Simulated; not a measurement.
# The 1T-NbTe2 monolayer between two gates

Aim: charge, voltage and capacitance of the 1T-NbTe2 monolayer in a field-effect set-up.

Main program and level: unnamed code; plane-wave DFT, PBE-D3(BJ), built-in PAW.

## Step 1: Starting point

The cell holds 3 atoms: 2 Te and 1 Nb. Cell: a = 4.108 Å, b = 4.108 Å, c = 37.554 Å, α = 90.0°, β = 90.0°, γ = 120.0°. Vacuum lies along c.

## Step 2: Relaxing the slab

The starting cell is a guess, so the in-plane lattice and the atoms are relaxed first, with the slab cut off from its images along the normal.

The input, input.yaml:

```yaml
crystal:
  lattice:
    - [4.107728, 0.0, 0.0]
    - [-2.053864, 3.5573967998, 0.0]
    - [0.0, 0.0, 37.5538589746]
  atoms:
    - { symbol: Te, position: [0.6666666667, 0.3333333333, 0.4566774352] }
    - { symbol: Nb, position: [0.0, 0.0, 0.5], spin: 1.0 }
    - { symbol: Te, position: [0.3333333333, 0.6666666667, 0.5433225648] }
  periodic: [true, true, false]
magnetization:
  spin_polarized: true
kpoints:
  mp_grid: { grid: [12, 12, 1] }
hamiltonian:
  xc: pbe
  dispersion: d3bj
scf:
  occupations: { method: fermi_dirac, width: 0.05 }
  convergence: { dr2_threshold: 1.0e-09 }
relax:
  f_tol: 0.004
  max_steps: 90
  cell: {}
output:
  write_potential: true
  write_density: true
  volumetric_format: npy
```

Run with:

```
$ dft run input.yaml --threads 4 --pin off --max-ram 12288MiB --backend cpu --events-out ev --progress --plain --runs-dir out
```

Numbers of over 12 decimals in the logs are rounded to 6 here.

The program printed:

```text
Warning: relax.cell: scf.convergence.dr2_threshold = 1e-9 eV is looser than the 1.70779824932e-10 eV advised for a relaxation that steers and ends on the stress (1e-10 eV for each atom of the cell: 3, times the square of relax.cell.stress_2d_tol = 0.05 N/m over 13.3 Å (the atoms' height at the walk's start and 5 Å past either face), 3.772e-2 GPa, over a crystal's default 0.05). What an SCF threshold leaves in a stress goes as its square root, and in the free energy as the threshold itself, and one threshold admits the most on a small cell: [figures from the program's tests cut] Set scf.convergence.dr2_threshold to 1.70779824932e-10 eV or tighter. [rest of the remark cut]
Engine: dft, aarch64-unknown-linux-gnu
Pseudopotentials: kind: paw
Pseudopotential: Te, paw, valence charge 16, recommended cutoff 420 eV (normal), Te.paw
Pseudopotential: Nb, paw, valence charge 13, recommended cutoff 420 eV (normal), Nb.paw
Functional definition: PBE
  parameter kappa = 0.804
  parameter beta = 0.066725
  exchange = pbe_x(kappa = kappa, mu = beta*pi^2/3)
  correlation = pbe_c(beta = beta)
Crystal: 3 atoms, lattice volume = 548.768 Å³
Basis set: ecut = 420 eV, 10601 PW (Γ), exchange–correlation on 60×60×512 points (8 copies of the dense FFT grid, shifted against one another)
Bands: 28, of which v1, the nominal top of the filled ones, is band 23 counted from 1 (22 counted from 0)
Symmetry: 12 space group operations
Space group: P-3m1 (ITA 164), of the structure as read, at distance tolerance 8.2e-5 Å
Magnetic group: BNS 164.85 (UNI 1315), of the structure as read, at distance tolerance 8.2e-5 Å
k-points: 19 of 144
Non-local potential: Te, projectors of the file, l = 0: 2, l = 1: 2, l = 2: 2, l = 3: 2
Non-local potential: Nb, projectors of the file, l = 0: 3, l = 1: 2, l = 2: 2, l = 3: 1
PAW form: soft (Blöchl's): semilocal exchange-correlation on the pseudo side does not see the compensation charge
PAW one-centre angular grid: Te, 590 points (default); XC on 64 Gauss nodes
PAW one-centre angular grid: Nb, 590 points (default); XC on 64 Gauss nodes
Initial density: superposition of atomic densities (neutral atoms: chi_scale 0, normalization atom)
Starting moments: Σ|m| = 1 μB on 1 of 3 sites
Initial wavefunctions: pseudopotential atomic-orbital guess
Functional: x = pbe(κ = 0.804, μ = 0.219515), c = pbe(β = 0.066725)
SCF iter   1: F=—  HF=-18513.909644 eV  |F-HF|=—  |Δ(HF+E_count)|=         —  Δρ=9.44e-3 (↑9.44e-3 ↓8.47e-3)  dr2=2.95e0  dr2_m=1.54e-2  M=0.835 μB ∫|m|=0.969 μB  β_m=0.30  ethr=3.10e-3  ⟨swp⟩=15.3  Hψ=7278  notcnv=0
Mixer restart at iter 1: flushing history
preconditioner: auto → LDOS  [metal: Δε(μ)=0.037 eV  Ē_g=6.898 eV  σ=0.050 eV  W_gap=0.18  n_scr=50 (ndim 8)  ℏωp=6.5 eV  f_vac=0.795  D(μ)=2.00/eV (n_scr^D=8)]
spin=Collinear: LDOS preconditioning applied to the charge; magnetization (m = ρ↑ − ρ↓) channel mixes plain (no charge-response kernel on spin).
SCF iter   2: F=—  HF=-18513.775717 eV  |F-HF|=—  |Δ(HF+E_count)|=   1.34e-1  Δρ=5.60e-3 (↑5.60e-3 ↓5.57e-3)  dr2=9.52e-1  dr2_m=8.18e-3  M=0.819 μB ∫|m|=0.976 μB  β_m=0.49  ethr=3.10e-3  ⟨swp⟩=3.3  Hψ=2024  notcnv=0
SCF iter   3: F=—  HF=-18513.825182 eV  |F-HF|=—  |Δ(HF+E_count)|=   4.95e-2  Δρ=1.86e-3 (↑1.39e-3 ↓1.86e-3)  dr2=3.39e-2  dr2_m=1.61e-3  M=0.818 μB ∫|m|=1.001 μB  β_m=0.63  ethr=2.12e-3  ⟨swp⟩=3.3  Hψ=2026  notcnv=0
SCF iter   4: F=—  HF=-18513.851119 eV  |F-HF|=—  |Δ(HF+E_count)|=         —  Δρ=5.74e-4 (↑5.74e-4 ↓5.59e-4)  dr2=3.40e-3  dr2_m=9.78e-4  M=0.855 μB ∫|m|=1.067 μB  β_m=0.63  ethr=7.54e-5  ⟨swp⟩=3.4  Hψ=2706  notcnv=0
SCF iter   5: F=—  HF=-18513.852176 eV  |F-HF|=—  |Δ(HF+E_count)|=   1.06e-3  Δρ=3.74e-4 (↑3.74e-4 ↓2.96e-4)  dr2=1.42e-4  dr2_m=5.22e-4  M=0.876 μB ∫|m|=1.101 μB  β_m=0.81  ethr=7.54e-6  ⟨swp⟩=3.2  Hψ=2321  notcnv=0
SCF iter   6: F=—  HF=-18513.852553 eV  |F-HF|=—  |Δ(HF+E_count)|=   3.77e-4  Δρ=1.58e-4 (↑1.58e-4 ↓1.57e-4)  dr2=8.98e-5  dr2_m=1.09e-4  M=0.893 μB ∫|m|=1.132 μB  β_m=0.91  ethr=3.15e-7  ⟨swp⟩=3.3  Hψ=2386  notcnv=0
SCF iter   7: F=—  HF=-18513.852679 eV  |F-HF|=—  |Δ(HF+E_count)|=   1.26e-4  Δρ=3.35e-5 (↑3.35e-5 ↓3.03e-5)  dr2=1.73e-5  dr2_m=2.09e-6  M=0.908 μB ∫|m|=1.162 μB  β_m=0.88  ethr=2.00e-7  ⟨swp⟩=3.2  Hψ=2348  notcnv=0
SCF iter   8: F=—  HF=-18513.852683 eV  |F-HF|=—  |Δ(HF+E_count)|=   4.31e-6  Δρ=8.04e-6 (↑7.61e-6 ↓8.04e-6)  dr2=3.45e-7  dr2_m=2.07e-7  M=0.909 μB ∫|m|=1.166 μB  β_m=0.90  ethr=3.84e-8  ⟨swp⟩=3.0  Hψ=2219  notcnv=0
SCF iter   9: F=—  HF=-18513.852684 eV  |F-HF|=—  |Δ(HF+E_count)|=   1.09e-6  Δρ=2.15e-6 (↑2.15e-6 ↓1.92e-6)  dr2=1.70e-8  dr2_m=1.62e-8  M=0.910 μB ∫|m|=1.167 μB  β_m=0.92  ethr=7.66e-10  ⟨swp⟩=3.4  Hψ=2353  notcnv=0
SCF iter  10: F=—  HF=-18513.852684 eV  |F-HF|=—  |Δ(HF+E_count)|=   1.41e-7  Δρ=5.80e-7 (↑4.29e-7 ↓5.80e-7)  dr2=2.58e-9  dr2_m=9.45e-10  M=0.910 μB ∫|m|=1.167 μB  β_m=0.87  ethr=3.78e-11  ⟨swp⟩=4.2  Hψ=2551  notcnv=0
SCF iter  11: F=-18513.852684 eV  HF=-18513.852684 eV  |F-HF|=7.71e-10  |Δ(HF+E_count)|=   2.75e-9  Δρ=1.90e-7 (↑1.37e-7 ↓1.90e-7)  dr2=6.90e-10  dr2_m=6.87e-11  M=0.910 μB ∫|m|=1.167 μB  ethr=2.22e-12  ⟨swp⟩=8.2  Hψ=7939  notcnv=0
SCF 1 converged in 11 iterations: F = -18513.852684 eV  dr2 = 6.90e-10
  greatest PAW one-centre occupation: 0.998 electrons in one spin orbital (limit 2), on the Nb atom at site 1 (counted from 0), in its partial waves of l = 0
relax step   1: F+E_penalty+E_count = -18513.85268425 eV  Δ(F+E_penalty+E_count) = +0.000e0 eV  max|allowed force component| = 7.448e-2 eV/Å  Δτ_max = 0.0000 Å  P = -5.042 N/m  Ω = 548.768 Å³  fix = [c, alpha, beta]  reactions: c -0.000 N/m  (11 SCF iters, accepted)
Crystal: 3 atoms, lattice volume = 496.605 Å³
Basis set: ecut = 420 eV, 9809 PW (Γ), exchange–correlation on 60×60×512 points (8 copies of the dense FFT grid, shifted against one another)
Initial density: handed on by an earlier stage of this run
Starting moments: Σ|m| = 1 μB on 1 of 3 sites; this step starts from the density that it was given
Initial wavefunctions: those handed on with the density
iter 1 solved again at ethr=8.06e-5 eV; its pass at ethr=3.10e-3 eV (dr2=3.63e-2 eV) is discarded
SCF iter   1: F=—  HF=-18514.295129 eV  |F-HF|=—  |Δ(HF+E_count)|=         —  Δρ=3.25e-3 (↑3.25e-3 ↓2.90e-3)  dr2=3.72e-2  dr2_m=3.35e-2  M=0.542 μB ∫|m|=0.767 μB  β_m=0.30  ethr=8.06e-5  ⟨swp⟩=3.0  Hψ=8983  notcnv=0
preconditioner: auto → LDOS  [metal: Δε(μ)=0.036 eV  Ē_g=6.837 eV  σ=0.050 eV  W_gap=0.18  n_scr=20 (ndim 8)  ℏωp=6.9 eV  f_vac=0.791  D(μ)=2.20/eV (n_scr^D=10)]
[...]
SCF 3 converged in 12 iterations: F = -18514.422494 eV  dr2 = 2.52e-12
relax step   3: F+E_penalty+E_count = -18514.42249414 eV  Δ(F+E_penalty+E_count) = -1.202e-1 eV  max|allowed force component| = 1.402e0 eV/Å  Δτ_max = 0.0576 Å  P = +1.439 N/m  Ω = 446.985 Å³  energy of the carried Pulay correction = +2.659e-3 eV  fix = [c, alpha, beta]  reactions: c +0.000 N/m  (12 SCF iters, accepted)
[...]
relax step   4: F+E_penalty+E_count = -18514.62100390 eV  Δ(F+E_penalty+E_count) = -1.985e-1 eV  max|allowed force component| = 2.781e-1 eV/Å  Δτ_max = 0.1913 Å  P = -1.023 N/m  Ω = 424.493 Å³  energy of the carried Pulay correction = +3.322e-3 eV  fix = [c, alpha, beta]  reactions: c -0.000 N/m  (10 SCF iters, accepted)
[...]
relax step   5: F+E_penalty+E_count = -18514.62965092 eV  Δ(F+E_penalty+E_count) = -8.647e-3 eV  max|allowed force component| = 5.070e-2 eV/Å  Δτ_max = 0.0216 Å  P = +0.156 N/m  Ω = 419.731 Å³  energy of the carried Pulay correction = +3.466e-3 eV  fix = [c, alpha, beta]  reactions: c +0.000 N/m  (10 SCF iters, accepted)
[...]
relax step   6: F+E_penalty+E_count = -18514.62988678 eV  Δ(F+E_penalty+E_count) = -2.359e-4 eV  max|allowed force component| = 3.522e-3 eV/Å  Δτ_max = 0.0045 Å  P = +0.005 N/m  Ω = 419.973 Å³  energy of the carried Pulay correction = +3.459e-3 eV  fix = [c, alpha, beta]  reactions: c +0.000 N/m  (7 SCF iters, accepted)
Basis set: ecut = 420 eV, 8105 PW (Γ), exchange–correlation on 50×50×512 points (8 copies of the dense FFT grid, shifted against one another)
Initial wavefunctions: pseudopotential atomic-orbital guess (no wavefunctions were taken with the density)
iter 1 solved again at ethr=1.53e-7 eV; its pass at ethr=3.10e-3 eV (dr2=6.89e-5 eV) is discarded
SCF iter   1: F=—  HF=-18514.627734 eV  |F-HF|=—  |Δ(HF+E_count)|=         —  Δρ=4.19e-5 (↑4.19e-5 ↓4.19e-5)  dr2=4.57e-6  dr2_m=6.55e-11  M=-0.000 μB ∫|m|=0.000 μB  β_m=0.65  ethr=1.53e-7  ⟨swp⟩=6.7  Hψ=12326  notcnv=0
preconditioner: auto → LDOS  [metal: Δε(μ)=0.075 eV  Ē_g=7.296 eV  σ=0.050 eV  W_gap=0.35  n_scr=18 (ndim 8)  ℏωp=7.5 eV  f_vac=0.785  D(μ)=2.79/eV (n_scr^D=12)]
spin=Collinear: LDOS preconditioning applied to the charge; magnetization (m = ρ↑ − ρ↓) channel mixes plain (no charge-response kernel on spin).
SCF iter   2: F=—  HF=-18514.627828 eV  |F-HF|=—  |Δ(HF+E_count)|=   9.43e-5  Δρ=1.42e-5 (↑1.42e-5 ↓1.42e-5)  dr2=5.45e-7  dr2_m=2.98e-11  M=-0.000 μB ∫|m|=0.000 μB  β_m=0.55  ethr=1.02e-8  ⟨swp⟩=2.5  Hψ=1953  notcnv=0
SCF iter   3: F=—  HF=-18514.627829 eV  |F-HF|=—  |Δ(HF+E_count)|=   9.75e-7  Δρ=4.10e-6 (↑4.10e-6 ↓4.10e-6)  dr2=3.72e-8  dr2_m=1.72e-11  M=-0.000 μB ∫|m|=0.000 μB  β_m=0.63  ethr=1.21e-9  ⟨swp⟩=3.5  Hψ=2048  notcnv=0
SCF iter   4: F=—  HF=-18514.627829 eV  |F-HF|=—  |Δ(HF+E_count)|=   1.81e-7  Δρ=5.83e-7 (↑5.78e-7 ↓5.83e-7)  dr2=2.74e-9  dr2_m=1.08e-11  M=-0.000 μB ∫|m|=0.000 μB  β_m=0.73  ethr=8.26e-11  ⟨swp⟩=3.4  Hψ=2263  notcnv=0
SCF iter   5: F=—  HF=-18514.627829 eV  |F-HF|=—  |Δ(HF+E_count)|=   1.05e-8  Δρ=1.40e-7 (↑1.16e-7 ↓1.40e-7)  dr2=2.63e-10  dr2_m=4.51e-12  M=-0.000 μB ∫|m|=0.000 μB  β_m=0.64  ethr=6.09e-12  ⟨swp⟩=3.6  Hψ=2369  notcnv=0
SCF iter   6: F=-18514.627829 eV  HF=-18514.627829 eV  |F-HF|=1.91e-9  |Δ(HF+E_count)|=  8.99e-10  Δρ=6.09e-8 (↑3.79e-8 ↓6.09e-8)  dr2=7.67e-11  dr2_m=9.91e-13  M=-0.000 μB ∫|m|=0.000 μB  ethr=1.00e-12  ⟨swp⟩=12.3  Hψ=8391  notcnv=0
the starting moments were not kept: the SCF closed with an absolute magnetisation of 7.3e-6 μB, where they sum to 1 μB in size (1 site). That is at most 0.1 of that sum. Measured as dr2_m measures the in/out step, that magnetisation stands 8.3e-12 eV from none, at or under the dr2_threshold of 1.0e-9 eV: it is no larger than a step whose dr2_m would equal this threshold.
SCF 7 converged in 6 iterations: F = -18514.627829 eV  dr2 = 7.67e-11
relax step   7: F+E_penalty+E_count = -18514.62782928 eV  Δ(F+E_penalty+E_count) = +2.057e-3 eV  max|allowed force component| = 2.840e-3 eV/Å  Δτ_max = 0.0000 Å  P = -0.008 N/m  Ω = 419.973 Å³  fix = [c, alpha, beta]  reactions: c -0.000 N/m  stress off target by 7.64e-3 N/m on what of the cell is left free  SCF on the basis re-selected at this cell (its energy is not comparable with the rows above)  (6 SCF iters)
basis re-selected at this cell: Δ(F+E_penalty+E_count) = +2.057e-3 eV, ΔP = -0.012 N/m vs the last step (what re-selecting the basis moved, of the pressure what is left beyond the Pulay correction that the steps carried, after the strain that the cell walked since its last selection, with what the two solves' SCF thresholds leave and, on support functions, any second-order correction that the steps lacked; it is no measure of the basis error at this ecutwfc). The dense FFT grid was sized anew with the basis: this SCF ran on 25×25×256 points, the steps before it on 30×30×256, so part of this shift can come from that change (see relax.cell in the input reference). [rest of the remark cut]
SCF converged after 6 iterations
Magnetization: -0.0000 μB (22.5000 up, 22.5000 down)
Absolute magnetization: 0.0000 μB (∫|ρ↑−ρ↓|, with the PAW one-centre terms)
Spin contamination: 0.0000 ħ² per cell (⟨S²⟩ above its minimum at these occupations)
Per-site moments (μB) at R_I (Å): [(1.0636976183486196e-7, 1.154340), (-4.572142325348514e-6, 1.154340), (1.0636976161688682e-7, 1.154340)]
Free energy (F): -18514.627829 eV
Harris-Foulkes:  -18514.627829 eV  (|F-HF|=1.91e-9)
Internal energy: -18514.605311 eV  (E = F + TS)
E sigma→0 (E₀):  -18514.616570 eV
Entropy (-TS):   -0.022518 eV (-7.506 meV/atom)
Fermi energy:    -4.598133 eV
--- Per-component energies (eV) ---
  E_band       = -1315.724926
  E_kinetic    = 755.379880
  E_local      = -125508.710414  (includes V_loc(G=0)·N_el)
  E_nonlocal   = -500.148744
  E_hartree    = 62613.540314
  E_xc         = -424.090457
  E_vxc        = -421.224788  (∫ρ·V_xc dr)
  E_paw        = -12398.667074  (= ΣΔE_a)
  E_vpaw       = -868.101948  (= ΣTr[D̂ρ^β])
  E_aug_tail   = -0.000384  (compensation charges beyond the density's cutoff)
  E_ewald      = 56949.280424
  E_disp       = -1.188855  (pairwise vdW)
  E_smearing   = -0.022518  (= −TS)
  E_closure    = 0.000000  (closes the sum)
  Σ components = -18514.627829   (vs F -18514.627829, Δ=0.00e0)
--- Forces (eV/Å), atoms counted from 1 ---
  atom   1  Te    -0.00000000     0.00000000     0.00283972
  atom   2  Nb     0.00000000     0.00000000     0.00000000
  atom   3  Te     0.00000000    -0.00000000    -0.00283972
  max |Σ_I F_I| component: 1.16e-18 eV/Å
--- 2D stress c σ (N/m, compression-positive) ---
       -0.007643      -0.000000      -0.000000
        0.000000      -0.007643      -0.000000
       -0.000000      -0.000000      -0.000000
  P = ½ c Tr σ = -0.0076 N/m
--- Band table (eV; the first three rows and the last of 38) ---
  k-point 0 ↑: bands = [... 19 lower, -6.3633, -4.9091, -4.3400, -4.3400, -3.1520, -3.1520, -0.6645, -0.6387, ... 1 higher]
  k-point 1 ↑: bands = [... 19 lower, -6.1462, -5.0109, -4.6439, -4.5693, -3.3221, -2.9890, -1.2045, -0.7609, ... 1 higher]
  k-point 2 ↑: bands = [... 19 lower, -6.2251, -5.8031, -4.9295, -4.8327, -3.4485, -2.8154, -1.9059, -0.9445, ... 1 higher]
  k-point 18 ↓: bands = [... 19 lower, -7.6386, -7.1326, -7.1326, -3.5149, -3.5149, -3.0011, -1.3272, -1.3272, ... 1 higher]
  the weakly bound empty levels are not read free of the cell's end (no_gap_told)
--- Relaxed structure (6 steps of the walk, 6 accepted, 1 SCFs on fresh bases) ---
  F+E_penalty+E_count = -18514.62782928 eV   max|allowed force component| = 2.840e-3 eV/Å   (the final SCF, on the basis selected at the relaxed cell)
  cell:  # Å, volume = 419.9730 Å³
    - [3.593504, 0, 0]
    - [-1.796752, 3.112065, 0]
    - [0, 0, 37.5538589746]
  atoms:
    - { symbol: Te, position: [0.666667, 0.333333, 0.449994] }
    - { symbol: Nb, position: [0, 0, 0.5] }
    - { symbol: Te, position: [0.333333, 0.666667, 0.550006] }
```

The job ended after 66 s (4 threads of Arm Neoverse V2, shared host; peak memory 1.2 GiB; 4.1 min of CPU time).

Relaxation path:

| step | energy less that of the first step (eV) | largest force component (eV/Å) | volume (Å³) |
| --- | --- | --- | --- |
| 1 | 0.0000 | 0.0745 | 548.77 |
| 2 | -0.4496 | 0.2443 | 496.61 |
| 3 | -0.5698 | 1.4017 | 446.99 |
| 4 | -0.7683 | 0.2781 | 424.49 |
| 5 | -0.7770 | 0.0507 | 419.73 |
| 6 | -0.7772 | 0.0035 | 419.97 |
| 7* | -0.7751 | 0.0028 | 419.97 |

Relaxation steps marked * repeat the geometry before them on a plane-wave basis chosen anew for their cell, so energy and pressure can jump there.

Forces are held to the 12 operations that the run works with; a distortion that breaks them can't arise in this run.

| cell as run | before | after | change |
| --- | --- | --- | --- |
| a (Å) | 4.108 | 3.594 | -12.5 % |
| b (Å) | 4.108 | 3.594 | -12.5 % |

The atoms that moved most (Å, along periodic axes as changes of fractional coordinates times the final cell, across vacuum about the mean position):

| atom | dx | dy | dz | length |
| --- | --- | --- | --- | --- |
| Te1 | 0.000 | 0.000 | -0.251 | 0.251 |
| Te3 | 0.000 | 0.000 | 0.251 | 0.251 |

Final coordinates:

```xyz
3
Lattice="3.5935 0.0000 0.0000 -1.7968 3.1121 0.0000 0.0000 0.0000 37.5539" Properties=species:S:1:pos:R:3
Te    1.7968    1.0374   16.8990
Nb    0.0000    0.0000   18.7769
Te    0.0000    2.0747   20.6549
```

Numbers from this step:

```yaml
energy_at_zero_smearing: -18514.6166 eV
```

The lattice constant a goes from 4.108 to 3.594 Å.

(Part 1 of 3 ends here.)

[Logs are printed without paths, hosts, clocks, repeated set-up lines and the standing remarks that a program may print on its own settings, such as how far it seeks lower states.]

[Hosts, paths, dates, database ids (printed as entryN), source tags and the programs' standing remarks are cut or masked in the printed files.]

[Maps of the electrostatic potential energy from the program leave out the sawtooth potential of an applied field or a dipole correction, so their vacuum need not be flat; planar profiles and work functions include it.]
